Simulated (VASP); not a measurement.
# Work function of Y(0001) from the bulk Fermi level and the core potentials of a slab

## What is wanted

The work function of the close-packed face of hexagonal yttrium sets the photoemission threshold of a clean crystal and is the usual first input for an electron barrier at a contact. A slab calculation contains a vacuum region and so gives a work function at once, but its Fermi level is that of a film about 2 nm thick. A thick electrode or a crystal needs the Fermi level of the bulk, which comes from a separate run with no vacuum in it. The task is to put that level on the slab's energy scale.

## The model

Both runs solve the Kohn–Sham equation

[−(ħ²/2m)∇² + V(r)] ψ = E ψ.

Adding a constant to V adds the same constant to every E. In a periodic, neutral cell the charge density fixes the electrostatic potential only up to such a constant, and the constant differs between the bulk cell and the slab cell. The two Fermi levels therefore can't be subtracted as they stand.

The approximation is that the middle of the slab has the charge density of the bulk. Equal densities give potentials of equal curvature, so with the bulk's periodicity the two potentials can differ only by a constant and a uniform field. The metal screens out the field. The exchange-correlation part depends only on the density and its derivatives at each point, and brings no constant of its own. What remains is

V_slab(r) = V_bulk(r) + δ, in the middle of the slab.

The electrostatic potential at an atomic core, given here as an electron's energy, is a local marker of this constant, provided that both runs treat the atom with the same data set:

δ = C_slab − C_bulk.

The bulk Fermi level on the slab's zero is then E_b + δ, and the work function is

Φ = V_vac − (E_b + δ).

This route needs only a bulk-like density in the middle. The direct route also needs the film's own Fermi level to have settled, and in a metal film that level swings with thickness as subbands cross it. The bulk reference can therefore be expected to converge sooner.

| quantity | symbol | value | unit | origin |
| --- | --- | --- | --- | --- |
| Fermi level of the bulk crystal, on that run's own zero | E_b | 3.124 | eV | computed [1] |
| vacuum level above the upper face, on the slab's zero | V_vac | 4.249 | eV | computed [1] |
| Fermi level of the slab | E_s | 0.9688 | eV | computed [1] |
| distance between the slab's outer atomic planes | t | 19.51 | Å | computed [1] |
| electrostatic potential at the core of Y in the bulk | C(b,Y) | −37.1894 | eV | computed [1] |
| the same at the Y atom nearest the middle of the slab | C(s,Y) | −39.3398 | eV | computed [1] |
| core potential at the outermost atom, Y | C(s,out) | −39.8395 | eV | computed [1] |
| core potential at the Y atom of the next layer outwards | C(s,next) | −39.3877 | eV | computed [1] |

[1] Computed: VASP 6.6.1, plane waves and PAW, Kohn-Sham DFT, PBEsol.

## The working

The shift between the two zeros, read at the yttrium atom nearest the middle, is

δ_Y = C_s,Y − C_b,Y = −39.3398 eV − (−37.1894 eV) = −2.150 eV.

With only one element there is nothing to average, so the mean shift is δ̄ = −2.150 eV. The bulk Fermi level on the slab's zero becomes

E_b′ = E_b + δ̄ = 3.124 eV − 2.150 eV = 0.9740 eV,

and the work function is

Φ = V_vac − E_b′ = 4.249 eV − 0.9740 eV = 3.275 eV.

The slab's own Fermi level gives

Φ_dir = V_vac − E_s = 4.249 eV − 0.9688 eV = 3.280 eV.

The film's level differs from the bulk's by

Δ_q = E_s − E_b′ = 0.9688 eV − 0.9740 eV = −0.00520 eV.

For an infinitely thick slab this difference must vanish.

## Is the middle bulk-like?

The core potential one layer further out differs from that of the middle layer by

ΔC = C_s,next − C_s,Y = −39.3877 eV − (−39.3398 eV) = −0.048 eV.

In the bulk all these atoms are equivalent and the difference would be zero. An error in the marker passes in full, with reversed sign, into Φ: read at this next layer, the work function would come out 0.048 eV higher. At the outermost atom the marker lies 0.4997 eV below its middle value, which shows why it must be read deep inside.

The step ΔC is a guide to the doubt, not a strict bound, because the disturbance from a metal surface decays inwards with oscillations.

| step | symbol | value | unit |
| --- | --- | --- | --- |
| shift between the two zeros, read at Y | δ_Y | −2.150 | eV |
| mean shift | δ̄ | −2.150 | eV |
| bulk Fermi level on the slab's zero | E_b' | 0.9740 | eV |
| work function by the bulk reference | Φ | 3.275 | eV |
| work function read directly from the slab | Φ_dir | 3.280 | eV |
| slab's Fermi level less the bulk's | Δ_q | −0.00520 | eV |
| its difference from the middle layer, a measure of how far the middle has settled | ΔC | −0.048 | eV |

| quantity | estimate | reference | unit | estimate less reference |
| --- | --- | --- | --- | --- |
| work function by the bulk reference; reference: the slab's own Fermi level | 3.275 | 3.280 (a) | eV | −0.0050 |

(a) Full calculation, as in [1].

## The answer and its doubt

The bulk reference gives a computed work function of 3.275 eV, and the two routes agree. Their difference is far smaller than the few hundredths of an eV at which the different k meshes matter (12×12×7 in the bulk, 12×12×1 in the slab), and smaller than ΔC. It can't be read as the size of a confinement effect, nor as proof of an accuracy of 5 meV. The plane-wave cutoffs also differ, 420 eV in the bulk and 320 eV in the slab, which is one more reason not to interpret the last digits.

The comparison tests only the Fermi level. Both routes use the same V_vac, so an error in the surface dipole or in the functional would pass through both unseen.

For design work, 3.28 eV is a suitable value for the clean face at the PBEsol level, with a numerical doubt of about 0.05 eV. As a prediction for a real clean crystal it also carries the error of the functional, which the comparison of the two routes can't reveal.

## What would do better

- Slabs of several thicknesses, with the in-plane lattice constant kept at the bulk's, as here, and one common cutoff, would show whether the middle potential has reached a plateau.
- Denser k meshes in both runs would settle the Fermi levels.
- Photoemission from a clean (0001) crystal in ultrahigh vacuum would test the functional. Yttrium oxidises readily, and an oxidised surface would answer a different question.

## Where the formula holds

**Size.** The slab must be thick enough for a bulk-like middle, and its lattice there must match that of the bulk run. For a device film only a few layers thick, the film's own Fermi level is the physical one and the direct route is the right choice.

**Temperature.** The result is for a static lattice. Expansion and vibrations, which it leaves out, shift the work function somewhat at room temperature. Shortly below melting yttrium turns body-centred cubic, and this face no longer exists.

**Doping.** Dilute impurities hardly move the Fermi level of a metal. In a semiconductor the same alignment carries over the band edges, while doping and the space charge near the surface set the Fermi level.

**Coupling to other matter.** Adsorbates, an oxide or a contacting solid change the surface dipole. The bare work function then no longer gives the barrier, and the actual interface has to be computed or measured.

Measured cost of this study's runs, whether or not they are used above (VASP, PBEsol, Y), all on 4 MPI ranks of Intel Xeon 6975P-C (Granite Rapids), shared host:

| run | atoms | k-mesh | cutoff | wall time |
| --- | --- | --- | --- | --- |
| cell relaxation | 2 | 12×12×7 | 420 eV | 44 s |
| relaxation of atoms | 8 | 12×12×1 | 320 eV | 2.6 min |
| SCF | 8 | 12×12×1 | 320 eV | 63 s |
